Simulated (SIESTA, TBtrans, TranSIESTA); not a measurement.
# Green-function transport: 3 layers of CaO(001) between Ta(100) leads (relaxed at zero bias, lead layers held), part 3 of 4

Aim: how much does the transmission of 3 layers of CaO(001) between Ta(100) leads (relaxed at zero bias, lead layers held) hang on the level of theory, and what does each level cost? The current runs along the third cell vector; the first and last atoms are layers of the leads.

SIESTA 5.4.2, TranSIESTA 5.4.2 and TBtrans 5.4.2; PBE, numerical atomic orbitals (DZP), PseudoDojo norm-conserving files converted to PSML; other levels are named step by step (the session's first sound run).

So far. Step 3 (The electrode): SIESTA lists orbital radii in bohr. The longest on the lead's atoms, 6.78 bohr, is 3.59 Å, so two such orbitals overlap up to 7.17 Å; the nearest atoms of layers two apart are 8.63 Å apart. The projectors of the pseudopotentials let the Hamiltonian reach a little farther than the overlap. Step 4 (The junction at zero bias): The open region is not held to a fixed charge; it ends 0.0017 electron over neutrality, which is small.

## 5. T(E) at 0 V

This step: PBE, numerical atomic orbitals (DZP), PseudoDojo norm-conserving files converted to PSML; open system by non-equilibrium Green functions (TBtrans 5.4.2).

T(E) comes from the Green function of the saved Hamiltonian with both leads attached, energy by energy.

File TBT.fdf:

```
TS.Voltage 0 eV
%block TBT.k
  16 0 0 0.0
  0 16 0 0.0
  0 0 1 0.0
%endblock TBT.k
%block TBT.Contour.line
  from -0.62 eV to 0.62 eV
  delta 0.04 eV
  method mid-rule
%endblock TBT.Contour.line
TBT.T.Bulk true
TBT.DOS.Gf true
TBT.T.Eig 0
TBT.Elecs.Eta 0.0001 eV
%include DEV.fdf
```

The run is started by

```console
> OMP_NUM_THREADS=1 mpirun -n 4 tbtrans TBT.fdf > dzp.tbt0.out
```

The program printed:

```text
[set-up: chosen lines alone; mixer, timer, moment and ruler lines and repeats of a warning are left out throughout]
                           *  WELCOME TO TBtrans  *
reinit: Reading from file TBT.fdf
reinit: System Label: DEV
tbt: Number of transport k-points = 130
tbt: Electronic temperature (reference)             =  300.0000 K
tbt: No applied bias
tbt:           >> Electrodes <<
tbt: >> Left
tbt:   Chemical shift                               =    0.000000 eV
tbt:   Electronic temperature                       =  300.000000 K
tbt:   Electrode self-energy imaginary Eta          =  0.1000E-03 eV
tbt: >> Right
tbt:   Chemical shift                               =    0.000000 eV
tbt:   Electronic temperature                       =  300.000000 K
tbt:   Electrode self-energy imaginary Eta          =  0.1000E-03 eV
ts:              >> TBtrans contour <<
 Left principal cell is perfect!
 Right principal cell is perfect!
Region (11): [A]-device
  [ 5 -- 15 ]
  [ 1 -- 4 ]
  [ 16 -- 19 ]
  [ 12 -- 15 ]
Region (3): [TRI] device region
tbt: [memory] sum of electrode and sparse: 10.424 MB
tbt: Estimated file size of DEV.TBT.nc: 4.867 MB
[...]
Currents (ensure entire Fermi function window):
Left -> Right, V [V] / I [A]:  0.00000     V /  0.00000     A
Left -> Right, V [V] / P [W]:  0.00000     V /  0.00000     W
```

Elapsed: 48 s, on 4 MPI ranks of Arm Neoverse V2, shared host; peak memory 0.2 GiB.

This step gave:

```
transmission at the Fermi level : 4.75e-4
open channels of the lead       : 2.557
conductance                     : 3.78e-4 G₀
conductance per area            : 2.66e11 S/m²
```

One spin. Transmission against energy, zero at the Fermi level:

energy (eV), transmission and a bar:
```
   -0.600    0.00074 ####
   -0.560    0.00033 
   -0.520    0.00361 ##############################
   -0.480    0.00029 
   -0.440    0.00030 
   -0.400    0.00040 #
   -0.360    0.00071 ####
   -0.320    0.00153 ###########
   -0.280    0.00050 ##
   -0.240    0.00048 ##
   -0.200    0.00034 
   -0.160    0.00031 
   -0.120    0.00030 
   -0.080    0.00029 
   -0.040    0.00034 
    0.000    0.00047 ##
    0.040    0.00033 
    0.080    0.00033 
    0.120    0.00034 #
    0.160    0.00036 #
    0.200    0.00038 #
    0.240    0.00038 #
    0.280    0.00038 #
    0.320    0.00036 #
    0.360    0.00037 #
    0.400    0.00085 #####
    0.440    0.00073 ####
    0.480    0.00104 #######
    0.520    0.00085 #####
    0.560    0.00065 ###
    0.600    0.00052 ##
```

At the mean Fermi level; k in fractions of b1, b2. Transmission by k, the first 40 of 130 rows:

| k1 | k2 | weight | t |
| --- | --- | --- | --- |
| -0.4375 | 0 | 0.007812 | 1.74e-4 |
| -0.375 | 0 | 0.007812 | 2.33e-4 |
| -0.3125 | 0 | 0.007812 | 2.42e-4 |
| -0.25 | 0 | 0.007812 | 1.01e-4 |
| -0.1875 | 0 | 0.007812 | 0.00401 |
| -0.125 | 0 | 0.007812 | 0.001962 |
| -0.0625 | 0 | 0.007812 | 9.88e-6 |
| 0 | 0 | 0.003906 | 2.32e-12 |
| 0.5 | 0 | 0.003906 | 1.36e-4 |
| -0.4375 | 0.0625 | 0.007812 | 1.63e-4 |
| -0.375 | 0.0625 | 0.007812 | 2.27e-4 |
| -0.3125 | 0.0625 | 0.007812 | 2.65e-4 |
| -0.25 | 0.0625 | 0.007812 | 7.81e-5 |
| -0.1875 | 0.0625 | 0.007812 | 5.68e-4 |
| -0.125 | 0.0625 | 0.007812 | 0.007583 |
| -0.0625 | 0.0625 | 0.007812 | 1.52e-8 |
| 0 | 0.0625 | 0.007812 | 9.88e-6 |
| 0.0625 | 0.0625 | 0.007812 | 1.52e-8 |
| 0.125 | 0.0625 | 0.007812 | 0.007583 |
| 0.1875 | 0.0625 | 0.007812 | 5.68e-4 |
| 0.25 | 0.0625 | 0.007812 | 7.81e-5 |
| 0.3125 | 0.0625 | 0.007812 | 2.65e-4 |
| 0.375 | 0.0625 | 0.007812 | 2.27e-4 |
| 0.4375 | 0.0625 | 0.007812 | 1.63e-4 |
| 0.5 | 0.0625 | 0.007812 | 1.34e-4 |
| -0.4375 | 0.125 | 0.007812 | 2.41e-4 |
| -0.375 | 0.125 | 0.007812 | 1.69e-4 |
| -0.3125 | 0.125 | 0.007812 | 1.56e-6 |
| -0.25 | 0.125 | 0.007812 | 2.80e-5 |
| -0.1875 | 0.125 | 0.007812 | 3.26e-4 |
| -0.125 | 0.125 | 0.007812 | 0.001057 |
| -0.0625 | 0.125 | 0.007812 | 0.007583 |
| 0 | 0.125 | 0.007812 | 0.001962 |
| 0.0625 | 0.125 | 0.007812 | 0.007583 |
| 0.125 | 0.125 | 0.007812 | 0.001057 |
| 0.1875 | 0.125 | 0.007812 | 3.26e-4 |
| 0.25 | 0.125 | 0.007812 | 2.80e-5 |
| 0.3125 | 0.125 | 0.007812 | 1.56e-6 |
| 0.375 | 0.125 | 0.007812 | 1.69e-4 |
| 0.4375 | 0.125 | 0.007812 | 2.41e-4 |

Mulliken DOS an atom, one spin over height of the atomic layer and energy from the Fermi level.

Ten even steps from '_' (0.00 states/eV) to '@' (1.27 states/eV), each cell a mean:
```
..==______==....
..++______==..::
::@@______--..::
::%%______--..::
..**______--..::
..##______::..::
..--______::..::
..::______::..::
::::______::..::
::--______::::::
::--______::::--
::--______--::--
----______--::--
----______--::--
--==______----==
==++______======
====______====++
====______----==
--==______----==
--==______----==
----______====++
@@@@______----==
```
Columns: height of the atomic layer (Å) from 7.50 to 21.7 (not evenly spaced); rows upwards: energy from the Fermi level (eV) from -0.6 to 0.6.

One spin. Table of open channels of the lead by energy, zero at the Fermi level:

energy (eV), open channels of the lead and a bar from the least value:
```
   -0.600       2.28 ##############
   -0.560       2.34 ################
   -0.520       2.38 ################
   -0.480       2.57 ###################
   -0.440       2.63 #####################
   -0.400       2.73 ######################
   -0.360       2.85 ########################
   -0.320       3.10 ############################
   -0.280       3.20 ##############################
   -0.240       3.01 ###########################
   -0.200       2.88 #########################
   -0.160       2.81 #######################
   -0.120       2.78 #######################
   -0.080       2.70 ######################
   -0.040       2.57 ###################
    0.000       2.56 ###################
    0.040       2.56 ###################
    0.080       2.40 #################
    0.120       2.26 ##############
    0.160       2.10 ############
    0.200       2.04 ###########
    0.240       2.00 ##########
    0.280       1.96 #########
    0.320       1.95 #########
    0.360       1.95 #########
    0.400       1.93 #########
    0.440       1.78 ######
    0.480       1.71 #####
    0.520       1.62 ###
    0.560       1.46 #
    0.600       1.42
```

One spin; device region. The density of states, device by energy, zero at the Fermi level; read off at these points:

| energy (eV) | density of states, device (states/eV) |
| --- | --- |
| -0.600 | 4.71 |
| -0.560 | 2.42 |
| -0.520 | 3.11 |
| -0.480 | 2.58 |
| -0.440 | 2.63 |
| -0.400 | 2.72 |
| -0.360 | 2.77 |
| -0.320 | 3.13 |
| -0.280 | 3.06 |
| -0.240 | 2.98 |
| -0.200 | 2.53 |
| -0.160 | 2.37 |
| -0.120 | 2.24 |
| -0.080 | 2.10 |
| -0.040 | 2.01 |
| 0.000 | 1.97 |
| 0.040 | 1.93 |
| 0.080 | 1.81 |
| 0.120 | 1.68 |
| 0.160 | 1.59 |
| 0.200 | 1.53 |
| 0.240 | 1.47 |
| 0.280 | 1.66 |
| 0.320 | 2.35 |
| 0.360 | 1.53 |
| 0.400 | 3.52 |
| 0.440 | 1.71 |
| 0.480 | 3.03 |
| 0.520 | 1.53 |
| 0.560 | 2.75 |
| 0.600 | 1.48 |

The conductance is 3.8e-4 G0. That is a thermal mean; T at the Fermi level itself gives 4.7e-4 G0, and T(E) is not smooth near it. By hand: With G0 = 2e²/h = 77.48 µS, G = 3.8e-4 × 77.48 µS = 0.0293 µS, a resistance of 34.1 MΩ a cell. Per area that is a resistance of 3.76 Ω µm². The largest transmission lies at k = (-0.12, 0.06), 0.0076.

## 6. The junction at zero bias, case periodic cell

This step: PBE, numerical atomic orbitals (DZP), PseudoDojo norm-conserving files converted to PSML; periodic run of the junction (SIESTA 5.4.2).

Changed here: periodic cell. A periodic run needs no contour and no self-energies in its cycle; at zero bias it agrees with the open one where the leads screen well.

File DEV.fdf:

```
SystemLabel DEV
NumberOfAtoms 19
NumberOfSpecies 3
%block ChemicalSpeciesLabel
  1 73 Ta
  2 8 O
  3 20 Ca
%endblock ChemicalSpeciesLabel
LatticeConstant 1.0 Ang
%block LatticeVectors
  3.320000 0.000000 0.000000
  0.000000 3.320000 0.000000
  0.000000 0.000000 29.200000
%endblock LatticeVectors
AtomicCoordinatesFormat Ang
%block AtomicCoordinatesAndAtomicSpecies
  0.000000 0.000000 0.830000 1
  1.660000 1.660000 2.490000 1
  0.000000 0.000000 4.150000 1
  1.660000 1.660000 5.810000 1
  -0.000000 0.000000 7.495063 1
  1.660000 1.660000 8.896353 1
  1.660000 1.660000 11.256348 2
  0.000000 -0.000000 11.194615 3
  -0.000000 0.000000 13.771556 2
  1.660000 1.660000 13.765145 3
  1.660000 1.660000 16.281261 2
  -0.000000 0.000000 16.329992 3
  1.660000 1.660000 18.628203 1
  0.000000 0.000000 20.027564 1
  1.660000 1.660000 21.724215 1
  0.000000 0.000000 23.390000 1
  1.660000 1.660000 25.050000 1
  0.000000 0.000000 26.710000 1
  1.660000 1.660000 28.370000 1
%endblock AtomicCoordinatesAndAtomicSpecies
XC.Functional GGA
XC.Authors PBE
PAO.BasisSize DZP
PAO.EnergyShift 0.01 Ry
PAO.SplitNorm 0.15
Mesh.Cutoff 300 Ry
ElectronicTemperature 300 K
Spin non-polarized
MaxSCFIterations 200
SCF.MustConverge true
SCF.DM.Tolerance 0.0001
SCF.H.Tolerance 0.001 eV
SCF.Mixer.Method Pulay
SCF.Mixer.Weight 0.05
SCF.Mixer.History 10
WriteMullikenPop 1
%block kgrid.MonkhorstPack
  8 0 0 0.0
  0 8 0 0.0
  0 0 2 0.0
%endblock kgrid.MonkhorstPack
%block TS.Elecs
  Left
  Right
%endblock TS.Elecs
%block TS.Elec.Left
  HS ELEC.TSHS
  DM-init bulk
  chemical-potential Left
  semi-inf-direction -A3
  electrode-position 1
  bulk true
  Eta 0.0001 eV
  Out-of-core true
  tbt.Out-of-core false
%endblock TS.Elec.Left
%block TS.Elec.Right
  HS ELEC.TSHS
  DM-init bulk
  chemical-potential Right
  semi-inf-direction +A3
  electrode-position end -1
  bulk true
  Eta 0.0001 eV
  Out-of-core true
  tbt.Out-of-core false
%endblock TS.Elec.Right
%block TS.ChemPots
  Left
  Right
%endblock TS.ChemPots
%block TS.ChemPot.Left
  mu V/2
  contour.eq
    begin
      C-Left
      T-Left
    end
%endblock TS.ChemPot.Left
%block TS.Contour.C-Left
  part circle
  from -90.0 eV + V/2 to -10 kT + V/2
  points 40
  method g-legendre
%endblock TS.Contour.C-Left
%block TS.Contour.T-Left
  part tail
  from prev to inf
  points 10
  method g-fermi
%endblock TS.Contour.T-Left
%block TS.ChemPot.Right
  mu -V/2
  contour.eq
    begin
      C-Right
      T-Right
    end
%endblock TS.ChemPot.Right
%block TS.Contour.C-Right
  part circle
  from -90.0 eV - V/2 to -10 kT - V/2
  points 40
  method g-legendre
%endblock TS.Contour.C-Right
%block TS.Contour.T-Right
  part tail
  from prev to inf
  points 10
  method g-fermi
%endblock TS.Contour.T-Right
TS.Elecs.Neglect.Principal true
TS.Contours.Eq.Pole 2.5 eV
%block TS.Contours.nEq
  neq
%endblock TS.Contours.nEq
%block TS.Contour.nEq.neq
  part line
  from -|V|/2 - 5 kT to |V|/2 + 5 kT
  delta 0.02 eV
  method mid-rule
%endblock TS.Contour.nEq.neq
Diag.ParallelOverK true
SaveElectrostaticPotential true
DM.UseSaveDM true
SolutionMethod diagon
TS.HS.Save true
```

The run is started by

```console
> OMP_NUM_THREADS=1 mpirun -n 4 siesta DEV.fdf > periodic.scf0.out
```

The program printed:

```text
[...]
initatomlists: Number of atoms, orbitals, and projectors:     19   313   509
siesta: k-grid: Number of k-points = 77
Attempting to read DM from file... Failed...
InitMesh: MESH = 36 x 36 x 320 = 414720
[...]
iscf     Eharris(eV)        E_KS(eV)     FreeEng(eV)     dDmax    Ef(eV) dHmax(eV)
[...]
scf:   25   -27531.542550   -27531.542550   -27531.578184  0.000149 -3.626399  0.002704
   scf:   26   -27531.542551   -27531.542551   -27531.578185  0.000029 -3.626397  0.001943
   scf:   27   -27531.542555   -27531.542553   -27531.578185  0.000139 -3.626457  0.000622
   scf:   28   -27531.542554   -27531.542554   -27531.578185  0.000015 -3.626452  0.000540
[...]
SCF Convergence by DM+H criterion
max |DM_out - DM_in|         :     0.0000148353
max |H_out - H_in|      (eV) :     0.0005402038
SCF cycle converged after 28 iterations
siesta:         Total =  -27531.542554
siesta:         Fermi =      -3.626452
Job completed
```

Run time: 91 s. Hardware: 4 MPI ranks; peak memory 1.1 GiB.

Counted from each run's Fermi level, the end layer's on-site energies lie 0.028 eV from those of the bulk electrode, a small step on average.

## 7. Transmission at zero bias, case periodic cell

This step: PBE, numerical atomic orbitals (DZP), PseudoDojo norm-conserving files converted to PSML; Hamiltonian of the periodic cell between leads' self-energies (TBtrans 5.4.2).

Changes to TBT.fdf since step 5:

```diff
@@ -1,2 +1,3 @@
 TS.Voltage 0 eV
+TBT.HS DEV.TSHS
 %block TBT.k
```

The run is started by

```console
> OMP_NUM_THREADS=1 mpirun -n 4 tbtrans TBT.fdf > periodic.tbt0.out
```

The program printed:

```text
[set-up: chosen lines alone; mixer, timer, moment and ruler lines and repeats of a warning are left out throughout]
                           *  WELCOME TO TBtrans  *
reinit: Reading from file TBT.fdf
reinit: System Label: DEV
tbt: Number of transport k-points = 130
tbt: Electronic temperature (reference)             =  300.0000 K
tbt: No applied bias
tbt:           >> Electrodes <<
tbt: >> Left
tbt:   Chemical shift                               =    0.000000 eV
tbt:   Electronic temperature                       =  300.000000 K
[...]
tbt:   Chemical shift                               =    0.000000 eV
tbt:   Electronic temperature                       =  300.000000 K
tbt:   Electrode self-energy imaginary Eta          =  0.1000E-03 eV
ts:              >> TBtrans contour <<
 Left principal cell is perfect!
 Right principal cell is perfect!
Region (11): [A]-device
  [ 5 -- 15 ]
  [ 1 -- 4 ]
  [ 16 -- 19 ]
  [ 12 -- 15 ]
Region (3): [TRI] device region
tbt: [memory] sum of electrode and sparse: 10.424 MB
tbt: Estimated file size of DEV.TBT.nc: 4.867 MB
[...]
Currents (ensure entire Fermi function window):
Left -> Right, V [V] / I [A]:  0.00000     V /  0.00000     A
Left -> Right, V [V] / P [W]:  0.00000     V /  0.00000     W
```

The job ended after 49 s (4 MPI ranks; peak memory 0.21 GiB).

One spin. The transmission by energy, zero at the Fermi level:

energy (eV), transmission and a bar:
```
   -0.600    0.00028 
   -0.560    0.00041 #
   -0.520    0.00469 ##############################
   -0.480    0.00029 
   -0.440    0.00032 
   -0.400    0.00039 #
   -0.360    0.00068 ###
   -0.320    0.00134 #######
   -0.280    0.00055 ##
   -0.240    0.00037 #
   -0.200    0.00033 
   -0.160    0.00030 
   -0.120    0.00029 
   -0.080    0.00028 
   -0.040    0.00032 
    0.000    0.00046 #
    0.040    0.00032 
    0.080    0.00032 
    0.120    0.00034 
    0.160    0.00037 #
    0.200    0.00039 #
    0.240    0.00039 #
    0.280    0.00037 #
    0.320    0.00036 #
    0.360    0.00036 #
    0.400    0.00041 #
    0.440    0.00077 ###
    0.480    0.00128 #######
    0.520    0.00102 #####
    0.560    0.00135 #######
    0.600    0.00064 ##
```

The conductance is 3.6e-4 G0, 3.9 % under that of the case PBE, DZP. That is a thermal mean; T at the Fermi level itself gives 4.6e-4 G0, and T(E) is not smooth near it. Per area that is a resistance of 3.91 Ω µm².

## 8. Self-consistent junction, 0 V, case basis SZP, periodic cell

This step: PBE, numerical atomic orbitals (SZP), PseudoDojo norm-conserving files converted to PSML; periodic run of the junction (SIESTA 5.4.2).

Changed here: basis SZP, periodic cell. A smaller basis is cheaper as a rule and a larger one more complete; the conductance shows what that is worth. The electrode was run again at this level first.

Changes to DEV.fdf since step 6:

```diff
@@ -38,3 +38,3 @@
 XC.Authors PBE
-PAO.BasisSize DZP
+PAO.BasisSize SZP
 PAO.EnergyShift 0.01 Ry
```

The run is started by

```console
> OMP_NUM_THREADS=1 mpirun -n 4 siesta DEV.fdf > szp.scf0.out
```

The program printed:

```text
[...]
initatomlists: Number of atoms, orbitals, and projectors:     19   220   509
siesta: k-grid: Number of k-points = 77
Attempting to read DM from file... Failed...
InitMesh: MESH = 36 x 36 x 320 = 414720
[...]
iscf     Eharris(eV)        E_KS(eV)     FreeEng(eV)     dDmax    Ef(eV) dHmax(eV)
[...]
scf:   25   -27526.182979   -27526.182975   -27526.217933  0.000197 -3.394096  0.001905
   scf:   26   -27526.182979   -27526.182977   -27526.217933  0.000058 -3.394119  0.001810
   scf:   27   -27526.182986   -27526.182981   -27526.217934  0.000043 -3.394139  0.001294
   scf:   28   -27526.182991   -27526.182986   -27526.217934  0.000029 -3.394170  0.000531
[...]
SCF Convergence by DM+H criterion
max |DM_out - DM_in|         :     0.0000289262
max |H_out - H_in|      (eV) :     0.0005311980
SCF cycle converged after 28 iterations
siesta:         Total =  -27526.182986
siesta:         Fermi =      -3.394170
Job completed
```

Run time: 46 s. Hardware: 4 MPI ranks; peak memory 0.98 GiB.

Counted from each run's Fermi level, the end layer's on-site energies lie 0.032 eV from those of the bulk electrode, a small step on average. The largest force on an atom between the electrode layers is 0.48 eV/Å.

## 9. Transmission at zero bias, case basis SZP, periodic cell

This step: PBE, numerical atomic orbitals (SZP), PseudoDojo norm-conserving files converted to PSML; Hamiltonian of the periodic cell between leads' self-energies (TBtrans 5.4.2).

TBT.fdf is that of step 7.

The run is started by

```console
> OMP_NUM_THREADS=1 mpirun -n 4 tbtrans TBT.fdf > szp.tbt0.out
```

The program printed:

```text
[set-up: chosen lines alone; mixer, timer, moment and ruler lines and repeats of a warning are left out throughout]
                           *  WELCOME TO TBtrans  *
reinit: Reading from file TBT.fdf
reinit: System Label: DEV
tbt: Number of transport k-points = 130
tbt: Electronic temperature (reference)             =  300.0000 K
tbt: No applied bias
tbt:           >> Electrodes <<
tbt: >> Left
tbt:   Chemical shift                               =    0.000000 eV
tbt:   Electronic temperature                       =  300.000000 K
[...]
tbt:   Chemical shift                               =    0.000000 eV
tbt:   Electronic temperature                       =  300.000000 K
tbt:   Electrode self-energy imaginary Eta          =  0.1000E-03 eV
ts:              >> TBtrans contour <<
 Left principal cell is perfect!
 Right principal cell is perfect!
Region (11): [A]-device
  [ 5 -- 15 ]
  [ 1 -- 4 ]
  [ 16 -- 19 ]
  [ 12 -- 15 ]
Region (3): [TRI] device region
tbt: [memory] sum of electrode and sparse: 5.236 MB
tbt: Estimated file size of DEV.TBT.nc: 3.437 MB
[...]
Currents (ensure entire Fermi function window):
Left -> Right, V [V] / I [A]:  0.00000     V /  0.00000     A
Left -> Right, V [V] / P [W]:  0.00000     V /  0.00000     W
```

Run time: 19 s. Hardware: 4 MPI ranks; peak memory 0.21 GiB.

One spin. Transmission against energy, zero at the Fermi level:

| energy (eV) | transmission |
| --- | --- |
| -0.600 | 3.8e-4 |
| -0.560 | 3.4e-4 |
| -0.520 | 0.00118 |
| -0.480 | 4.2e-4 |
| -0.440 | 0.00198 |
| -0.400 | 5.1e-4 |
| -0.360 | 6.0e-4 |
| -0.320 | 0.00153 |
| -0.280 | 4.8e-4 |
| -0.240 | 4.5e-4 |
| -0.200 | 3.9e-4 |
| -0.160 | 3.7e-4 |
| -0.120 | 3.7e-4 |
| -0.080 | 3.7e-4 |
| -0.040 | 4.3e-4 |
| 0.000 | 0.00113 |
| 0.040 | 5.2e-4 |
| 0.080 | 5.4e-4 |
| 0.120 | 5.8e-4 |
| 0.160 | 6.5e-4 |
| 0.200 | 7.1e-4 |
| 0.240 | 0.00143 |
| 0.280 | 7.5e-4 |
| 0.320 | 7.9e-4 |
| 0.360 | 0.00108 |
| 0.400 | 0.00206 |
| 0.440 | 0.0103 |
| 0.480 | 0.0151 |
| 0.520 | 0.0162 |
| 0.560 | 0.0163 |
| 0.600 | 0.0153 |

The conductance is 6.7e-4 G0, 1.8 times that of the case PBE, DZP. That is a thermal mean; T at the Fermi level itself gives 0.00113 G0, and T(E) is not smooth near it. One point of the energy grid, at -0.00 eV, carries about 58 % of the thermally weighted sum, so the grid doesn't resolve T(E) there and the value is uncertain. Per area that is a resistance of 2.12 Ω µm².

(Part 3 of 4 ends here.)

[Logs are printed without paths, hosts, clocks, repeated set-up lines and the standing remarks that a program may print on its own settings, such as how far it seeks lower states.]

[Hosts, paths, dates, database ids (printed as entryN), source tags and the programs' standing remarks are cut or masked in the printed files.]

[The hand estimate by Mott's formula is printed only where it lies within 25 % of the full integral.]
